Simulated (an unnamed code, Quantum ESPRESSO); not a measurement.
# Ti2NO2 MXene, 1 layer: response to a perpendicular field, part 4 of 6

Aim: how Ti2NO2 MXene, 1 layer screens a field along its normal, and what the field does to its bands.

Quantum ESPRESSO 7.5; plane-wave DFT, PBE, GBRV ultrasoft pseudopotentials; geometry and cross-check by the unnamed code with PAW datasets.

So far. Step 4 (Potential by pp.x): The vacuum is flat to 0.1 meV/Å, so its level is well defined. Inside the slab the curve depends on the local part of the pseudopotentials; only the vacuum level has a meaning of its own. Step 6 (Ground state: field 0.1 V/Å): The dipole goes from 0.0000 to 0.0235 e Å, 0.2351 e Å per V/Å.

## 7. Electrostatic potential

f1.pot.in reads:

```
&inputpp
  prefix = 'f1'
  outdir = './out'
  filplot = 'f1.pot.dat'
  plot_num = 11
/
```

Command:

```console
OMP_NUM_THREADS=1 mpirun -n 4 pp.x -in f1.pot.in > f1.pot.out
```

Hardware: 4 MPI ranks of Arm Neoverse V1, shared host.

This step gave:

| Quantity | Value |
| --- | --- |
| slope of the potential above | 0.1000 eV/Å |
| upper vacuum line continued to the top atoms, over the Fermi level | 5.674 eV |
| slope of the potential below | 0.09999 eV/Å |
| lower vacuum line continued to the bottom atoms, over the Fermi level | 5.778 eV |

The slope in the vacuum is 0.100 eV/Å for an applied 0.10 V/Å, as it should be.

## 8. Self-consistent run: field 0.2 V/Å

f2.in reads:

```
&control
  prefix = 'f2'
  outdir = './out'
  pseudo_dir = './pseudo'
  calculation = 'scf'
  tprnfor = .true.
  tefield = .true.
  dipfield = .true.
/
&system
  ibrav = 0
  nat = 5
  ntyp = 3
  ecutwfc = 40
  ecutrho = 200
  occupations = 'smearing'
  smearing = 'fd'
  degauss = 0.004
  edir = 3
  emaxpos = 0.97
  eopreg = 0.04
  eamp = 0.00388938
/
&electrons
  conv_thr = 1e-09
  mixing_beta = 0.4
  electron_maxstep = 120
  mixing_mode = 'plain'
  startingpot = 'file'
/
ATOMIC_SPECIES
  O   15.9990  o_pbe_v1.2.uspp.F.UPF
  Ti  47.8670  ti_pbe_v1.4.uspp.F.UPF
  N   14.0070  n_pbe_v1.2.uspp.F.UPF
CELL_PARAMETERS angstrom
  2.99865505084287 -0.00000000000000 0.00000000000000
  -1.49932752542144 2.59691145121644 -0.00000000000000
  0.00000000000000 -0.00000000000000 21.71584133400000
ATOMIC_POSITIONS crystal
  O   0.333333333333 0.666666666667 0.398344859089
  Ti  0.666666666667 0.333333333333 0.441682227255
  N   -0.000000000000 -0.000000000000 0.499999999493
  Ti  0.333333333333 0.666666666667 0.558317773353
  O   0.666666666667 0.333333333333 0.601655140810
K_POINTS automatic
  12 12 1 0 0 0
```

Command:

```console
cp -r out/f0.save out/f2.save
OMP_NUM_THREADS=1 mpirun -n 4 pw.x -nk 4 -in f2.in > f2.out
```

The program printed:

```text
[banner, memory and clock lines left out]
Program PWSCF v.7.5 starts
[...]
number of electrons       =        41.00
     number of Kohn-Sham states=           25
     kinetic-energy cutoff     =      40.0000  Ry
     charge density cutoff     =     200.0000  Ry
[...]
number of k points=    74  Fermi-Dirac smearing, width (Ry)=  0.0040
[...]
Dense  grid:    54527 G-vectors     FFT dimensions: (  25,  25, 192)
[...]
The initial density is read from file :
[...]
negative rho (up, down):  5.287E-03 0.000E+00
[...]
Starting wfcs are   32 randomized atomic wfcs
[...]
negative rho (up, down):  5.268E-03 0.000E+00
[...]
estimated scf accuracy    <       0.12788256 Ry
[...]
negative rho (up, down):  5.177E-03 0.000E+00
[...]
estimated scf accuracy    <       9.52996326 Ry
[...]
negative rho (up, down):  5.215E-03 0.000E+00
[...]
estimated scf accuracy    <       0.03599291 Ry
[...]
negative rho (up, down):  5.233E-03 0.000E+00
[...]
estimated scf accuracy    <       0.00432503 Ry
[...]
negative rho (up, down):  5.247E-03 0.000E+00
[...]
estimated scf accuracy    <       0.00035322 Ry
[...]
negative rho (up, down):  5.269E-03 0.000E+00
[...]
estimated scf accuracy    <       0.00008645 Ry
[...]
negative rho (up, down):  5.276E-03 0.000E+00
[...]
estimated scf accuracy    <       0.00003135 Ry
[...]
negative rho (up, down):  5.284E-03 0.000E+00
[...]
estimated scf accuracy    <       0.00000771 Ry
[...]
negative rho (up, down):  5.284E-03 0.000E+00
[...]
estimated scf accuracy    <       0.00000148 Ry
[...]
negative rho (up, down):  5.285E-03 0.000E+00
[...]
estimated scf accuracy    <       0.00000028 Ry
[...]
negative rho (up, down):  5.286E-03 0.000E+00
[...]
estimated scf accuracy    <       0.00000005 Ry
[...]
negative rho (up, down):  5.286E-03 0.000E+00
[...]
estimated scf accuracy    <          2.8E-09 Ry
[...]
negative rho (up, down):  5.286E-03 0.000E+00
[...]
Computed dipole along edir(3) :
        Dipole                0.0889 Ry au,          0.2260 Debye
        Dipole field          0.0010 Ry au,
        E field amplitude [Ha a.u.]:  3.8894E-03
        Potential amp.        0.2293 Ry
        Total length         39.3955 bohr
[...]
the Fermi energy is    -0.0195 ev
!    total energy              =    -323.83601641 Ry
     estimated scf accuracy    <          5.1E-10 Ry
     smearing contrib. (-TS)   =      -0.00231899 Ry
     internal energy E=F+TS    =    -323.83369742 Ry
[...]
one-electron contribution =   -2969.19530202 Ry
     hartree contribution      =    1485.82604754 Ry
     xc contribution           =     -56.15564992 Ry
     ewald contribution        =    1215.69181150 Ry
     electric field correction =      -0.00060453 Ry
     convergence has been achieved in  13 iterations
     negative rho (up, down):  5.286E-03 0.000E+00
[...]
Total force =     0.005739     Total SCF correction =     0.000100
[...]
```

Numbers from this step:

- free energy: -4406.0135 eV
- energy at zero smearing: -4405.9977 eV
- Fermi energy: -0.0195 eV
- dipole along the normal: 0.04705 e·Å

The dipole goes from 0.0000 to 0.0471 e Å, 0.2353 e Å per V/Å.

## 9. Potential by pp.x

f2.pot.in reads:

```
&inputpp
  prefix = 'f2'
  outdir = './out'
  filplot = 'f2.pot.dat'
  plot_num = 11
/
```

Command:

```console
OMP_NUM_THREADS=1 mpirun -n 4 pp.x -in f2.pot.in > f2.pot.out
```

Hardware: 4 MPI ranks.

Numbers from this step:

```
slope of the potential above                                          : 0.2000 eV/Å
upper vacuum line continued to the top atoms, over the Fermi level    : 5.622 eV
slope of the potential below                                          : 0.2000 eV/Å
lower vacuum line continued to the bottom atoms, over the Fermi level : 5.832 eV
```

The slope in the vacuum is 0.200 eV/Å for an applied 0.20 V/Å, as it should be.

## 10. Band structure: field 0.2 V/Å

f2.bands.in reads:

```
&control
  prefix = 'f2.bands'
  outdir = './out'
  pseudo_dir = './pseudo'
  calculation = 'bands'
  tefield = .true.
  dipfield = .true.
/
&system
  ibrav = 0
  nat = 5
  ntyp = 3
  ecutwfc = 40
  ecutrho = 200
  occupations = 'smearing'
  smearing = 'fd'
  degauss = 0.004
  edir = 3
  emaxpos = 0.97
  eopreg = 0.04
  eamp = 0.00388938
  nbnd = 26
/
&electrons
  conv_thr = 1e-07
  mixing_beta = 0.4
  electron_maxstep = 120
  mixing_mode = 'local-TF'
/
ATOMIC_SPECIES
  O   15.9990  o_pbe_v1.2.uspp.F.UPF
  Ti  47.8670  ti_pbe_v1.4.uspp.F.UPF
  N   14.0070  n_pbe_v1.2.uspp.F.UPF
CELL_PARAMETERS angstrom
  2.99865505084287 -0.00000000000000 0.00000000000000
  -1.49932752542144 2.59691145121644 -0.00000000000000
  0.00000000000000 -0.00000000000000 21.71584133400000
ATOMIC_POSITIONS crystal
  O   0.333333333333 0.666666666667 0.398344859089
  Ti  0.666666666667 0.333333333333 0.441682227255
  N   -0.000000000000 -0.000000000000 0.499999999493
  Ti  0.333333333333 0.666666666667 0.558317773353
  O   0.666666666667 0.333333333333 0.601655140810
K_POINTS crystal_b
4
  0.0000000000 0.0000000000 0.0000000000 14
  0.5000000000 0.0000000000 0.0000000000 14
  0.3333333333 0.3333333333 0.0000000000 14
  0.0000000000 0.0000000000 0.0000000000 1
```

Command:

```console
cp -r out/f2.save out/f2.bands.save
cp out/f2.xml out/f2.bands.xml
OMP_NUM_THREADS=1 mpirun -n 4 pw.x -nk 4 -in f2.bands.in > f2.bands.out
```

The program printed:

```text
[banner, memory and clock lines left out]
Program PWSCF v.7.5 starts
[citation notice left out]

[...]
bravais-lattice index     =            0
     lattice parameter (alat)  =       5.6666  a.u.
     unit-cell volume          =    1141.1873 (a.u.)^3
     number of atoms/cell      =            5
     number of atomic types    =            3
     number of electrons       =        41.00
     number of Kohn-Sham states=           26
     kinetic-energy cutoff     =      40.0000  Ry
     charge density cutoff     =     200.0000  Ry
     Exchange-correlation= SLA  PW   PBE  PBE
                           (   1   4   3   4   0   0   0)

[...]
PseudoPot. # 1 for O  read from file:
     ./pseudo/o_pbe_v1.2.uspp.F.UPF
     Pseudo is Ultrasoft + core correction, Zval =  6.0
     Generated by new atomic code, or converted to UPF format
     Using radial grid of  737 points,  5 beta functions with:
                l(1) =   0
                l(2) =   0
                l(3) =   1
                l(4) =   1
                l(5) =   2
     Q(r) pseudized with  8 coefficients,  rinner =    0.900   0.900   0.900
                                                       0.900   0.900

     PseudoPot. # 2 for Ti read from file:
     ./pseudo/ti_pbe_v1.4.uspp.F.UPF
     Pseudo is Ultrasoft + core correction, Zval = 12.0
     Generated by new atomic code, or converted to UPF format
     Using radial grid of  851 points,  6 beta functions with:
                l(1) =   0
                l(2) =   0
                l(3) =   1
                l(4) =   1
                l(5) =   2
                l(6) =   2
     Q(r) pseudized with  6 coefficients,  rinner =    1.000   1.000   1.000
                                                       1.000   1.000

     PseudoPot. # 3 for N  read from file:
     ./pseudo/n_pbe_v1.2.uspp.F.UPF
     Pseudo is Ultrasoft + core correction, Zval =  5.0
     Generated by new atomic code, or converted to UPF format
     Using radial grid of  729 points,  4 beta functions with:
                l(1) =   0
                l(2) =   0
                l(3) =   1
                l(4) =   1
     Q(r) pseudized with  8 coefficients,  rinner =    0.900   0.900   0.900

     atomic species   valence    mass     pseudopotential
     O                 6.00    15.99900     O ( 1.00)
     Ti               12.00    47.86700     Ti( 1.00)
     N                 5.00    14.00700     N ( 1.00)

     No symmetry found

[...]
number of k points=    43  Fermi-Dirac smearing, width (Ry)=  0.0040
[...]
Dense  grid:    54527 G-vectors     FFT dimensions: (  25,  25, 192)

     Smooth grid:    39141 G-vectors     FFT dimensions: (  24,  24, 180)

     Check: negative core charge=   -0.000003

     The potential is recalculated from file :
     ./out/f2.bands.save/charge-density

     negative rho (up, down):  5.286E-03 0.000E+00

     Adding external electric field

     Computed dipole along edir(3) :
        Dipole                0.0889 Ry au,          0.2260 Debye
        Dipole field          0.0010 Ry au,

        E field amplitude [Ha a.u.]:  3.8894E-03
        Potential amp.        0.2293 Ry
        Total length         39.3955 bohr

     Starting wfcs are   32 randomized atomic wfcs

     Band Structure Calculation
     Davidson diagonalization with overlap

     ethr =  2.44E-10,  avg # of iterations = 27.0

     End of band structure calculation

          k = 0.0000 0.0000 0.0000 (  4871 PWs)   bands (ev):

   -58.2713 -58.2349 -34.6662 -34.4063 -34.3121 -34.3121 -34.2915 -34.2915
   -19.3309 -19.1218 -15.5395  -6.8654  -5.7528  -5.7528  -5.0365  -4.9775
    -4.9775  -2.7899  -2.2868  -2.2868  -0.0042  -0.0042   0.7511   0.9251
     0.9251   2.1717

          k = 0.0357 0.0206 0.0000 (  4863 PWs)   bands (ev):

   -58.2703 -58.2342 -34.6640 -34.4077 -34.3170 -34.3139 -34.2983 -34.2924
   -19.3196 -19.1151 -15.5394  -6.8529  -5.7709  -5.7411  -5.0215  -4.9987
    -4.9710  -2.7529  -2.3905  -2.3362   0.0289   0.0490   0.6722   0.9262
     1.0179   2.1594

[...]
```

Band numbers count within the set of bands kept for display. Electronic bands along the path, in eV, zero at the Fermi level; # counts the bands kept:

| point | #6 | #7 | #8 | #9 | #10 | #11 | #12 | #13 |
| --- | --- | --- | --- | --- | --- | --- | --- | --- |
| Γ | -4.96 | -2.77 | -2.27 | -2.27 | 0.02 | 0.02 | 0.77 | 0.94 |
| halfway | -4.75 | -4.05 | -3.33 | -2.83 | -0.17 | 0.87 | 1.09 | 1.55 |
| M | -4.48 | -4.42 | -3.46 | -3.33 | -0.38 | 1.02 | 1.56 | 1.78 |
| halfway | -4.51 | -4.28 | -3.91 | -3.37 | 0.12 | 1.03 | 1.29 | 1.73 |
| K | -4.43 | -4.40 | -3.79 | -3.75 | 0.55 | 0.95 | 0.96 | 1.75 |
| halfway | -4.54 | -3.92 | -3.87 | -2.95 | 0.05 | 0.88 | 1.34 | 1.38 |
| Γ | -4.96 | -2.77 | -2.27 | -2.27 | 0.02 | 0.02 | 0.77 | 0.94 |

Upper empty bands that drop with the field can be states of the vacuum, held by the sawtooth; they depend on the cell's width.

## 11. Ground state: field 0.4 V/Å

f3.in, as its differences from the input of step 8:

```diff
@@ -1,3 +1,3 @@
 &control
-  prefix = 'f2'
+  prefix = 'f3'
   outdir = './out'
@@ -21,3 +21,3 @@
   eopreg = 0.04
-  eamp = 0.00388938
+  eamp = 0.00777876
 /
```

Command:

```console
cp -r out/f0.save out/f3.save
OMP_NUM_THREADS=1 mpirun -n 4 pw.x -nk 4 -in f3.in > f3.out
```

The program printed:

```text
[banner, memory and clock lines left out]
Program PWSCF v.7.5 starts
[...]
number of electrons       =        41.00
     number of Kohn-Sham states=           25
     kinetic-energy cutoff     =      40.0000  Ry
     charge density cutoff     =     200.0000  Ry
[...]
number of k points=    74  Fermi-Dirac smearing, width (Ry)=  0.0040
[...]
Dense  grid:    54527 G-vectors     FFT dimensions: (  25,  25, 192)
[...]
The initial density is read from file :
[...]
negative rho (up, down):  5.287E-03 0.000E+00
[...]
Starting wfcs are   32 randomized atomic wfcs
[...]
negative rho (up, down):  5.212E-03 0.000E+00
[...]
estimated scf accuracy    <       0.42046480 Ry
[...]
negative rho (up, down):  5.532E-03 0.000E+00
[...]
estimated scf accuracy    <     100.21477648 Ry
[...]
negative rho (up, down):  5.262E-03 0.000E+00
[...]
estimated scf accuracy    <       0.13097131 Ry
[...]
negative rho (up, down):  5.135E-03 0.000E+00
[...]
estimated scf accuracy    <       0.06615912 Ry
[...]
negative rho (up, down):  5.115E-03 0.000E+00
[...]
estimated scf accuracy    <       0.03744559 Ry
[...]
negative rho (up, down):  5.117E-03 0.000E+00
[...]
estimated scf accuracy    <       0.02109810 Ry
[...]
negative rho (up, down):  5.142E-03 0.000E+00
[...]
estimated scf accuracy    <       0.01233146 Ry
[...]
negative rho (up, down):  5.179E-03 0.000E+00
[...]
estimated scf accuracy    <       0.00679959 Ry
[...]
negative rho (up, down):  5.224E-03 0.000E+00
[...]
estimated scf accuracy    <       0.00291609 Ry
[...]
negative rho (up, down):  5.275E-03 0.000E+00
[...]
estimated scf accuracy    <       0.00077438 Ry
[...]
negative rho (up, down):  5.276E-03 0.000E+00
[...]
estimated scf accuracy    <       0.00007867 Ry
[...]
negative rho (up, down):  5.278E-03 0.000E+00
[...]
estimated scf accuracy    <       0.00000748 Ry
[...]
negative rho (up, down):  5.279E-03 0.000E+00
[...]
estimated scf accuracy    <       0.00000130 Ry
[...]
negative rho (up, down):  5.281E-03 0.000E+00
[...]
estimated scf accuracy    <       0.00000064 Ry
[...]
negative rho (up, down):  5.282E-03 0.000E+00
[...]
estimated scf accuracy    <       0.00000007 Ry
[...]
negative rho (up, down):  5.282E-03 0.000E+00
[...]
estimated scf accuracy    <       0.00000005 Ry
[...]
negative rho (up, down):  5.282E-03 0.000E+00
[...]
estimated scf accuracy    <       0.00000002 Ry
[...]
negative rho (up, down):  5.282E-03 0.000E+00
[...]
estimated scf accuracy    <          2.1E-09 Ry
[...]
negative rho (up, down):  5.282E-03 0.000E+00
[...]
Computed dipole along edir(3) :
        Dipole                0.1778 Ry au,          0.4520 Debye
        Dipole field          0.0020 Ry au,
        E field amplitude [Ha a.u.]:  7.7788E-03
        Potential amp.        0.4586 Ry
        Total length         39.3955 bohr
[...]
the Fermi energy is     0.0103 ev
!    total energy              =    -323.83705368 Ry
     estimated scf accuracy    <          6.6E-11 Ry
     smearing contrib. (-TS)   =      -0.00231887 Ry
     internal energy E=F+TS    =    -323.83473481 Ry
[...]
one-electron contribution =   -2969.18789163 Ry
     hartree contribution      =    1485.81924283 Ry
     xc contribution           =     -56.15547925 Ry
     ewald contribution        =    1215.69181150 Ry
     electric field correction =      -0.00241826 Ry
     convergence has been achieved in  19 iterations
     negative rho (up, down):  5.282E-03 0.000E+00
[...]
Total force =     0.011132     Total SCF correction =     0.000028
[...]
```

Numbers from this step:

| Item | Value |
| --- | --- |
| free energy | -4406.0276 eV |
| energy at zero smearing | -4406.0118 eV |
| Fermi energy | 0.0103 eV |
| dipole along the normal | 0.09410 e·Å |

The dipole goes from 0.0000 to 0.0941 e Å, 0.2353 e Å per V/Å.

## 12. Potential by pp.x

f3.pot.in reads:

```
&inputpp
  prefix = 'f3'
  outdir = './out'
  filplot = 'f3.pot.dat'
  plot_num = 11
/
```

Command:

```console
OMP_NUM_THREADS=1 mpirun -n 4 pp.x -in f3.pot.in > f3.pot.out
```

Read from the output:

```
slope of the potential above                                          : 0.4000 eV/Å
upper vacuum line continued to the top atoms, over the Fermi level    : 5.520 eV
slope of the potential below                                          : 0.4000 eV/Å
lower vacuum line continued to the bottom atoms, over the Fermi level : 5.941 eV
```

The slope in the vacuum is 0.400 eV/Å for an applied 0.40 V/Å, as it should be.

Each curve counts from the Fermi level of its own run.

The runs together. Potential energy against z:

```csv
z (Å),potential at 0 V/Å (eV),potential at 0.1 V/Å (eV),potential at 0.2 V/Å (eV),potential at 0.4 V/Å (eV)
0,5.73,5.32,4.91,4.11
1,5.73,5.01,4.30,2.88
2,5.73,5.11,4.50,3.28
3,5.73,5.21,4.70,3.68
4,5.73,5.31,4.90,4.08
5,5.73,5.41,5.10,4.48
6,5.72,5.51,5.30,4.88
7,5.66,5.54,5.43,5.20
8,3.07,3.04,3.00,2.93
9,-12.7,-12.7,-12.7,-12.7
10,-13.4,-13.4,-13.4,-13.4
11,-10.5,-10.5,-10.5,-10.5
12,-19.2,-19.2,-19.2,-19.2
13,-11.0,-11.0,-11.0,-11.0
14,4.81,4.87,4.92,5.03
15,5.70,5.84,5.99,6.27
16,5.72,5.97,6.21,6.69
17,5.73,6.07,6.41,7.09
18,5.73,6.17,6.61,7.49
19,5.73,6.27,6.81,7.89
20,5.73,6.37,7.01,8.29
21,5.73,6.47,7.21,8.69
```

(Continued in part 5 of 6.)

[Logs are printed without paths, hosts, clocks, repeated set-up lines and the standing remarks that a program may print on its own settings, such as how far it seeks lower states.]

[Hosts, paths, dates, database ids (printed as entryN), source tags and the programs' standing remarks are cut or masked in the printed files.]

[Maps of the electrostatic potential energy from the unnamed code leave out the sawtooth potential of an applied field or a dipole correction, so their vacuum need not be flat; planar profiles and work functions include it.]
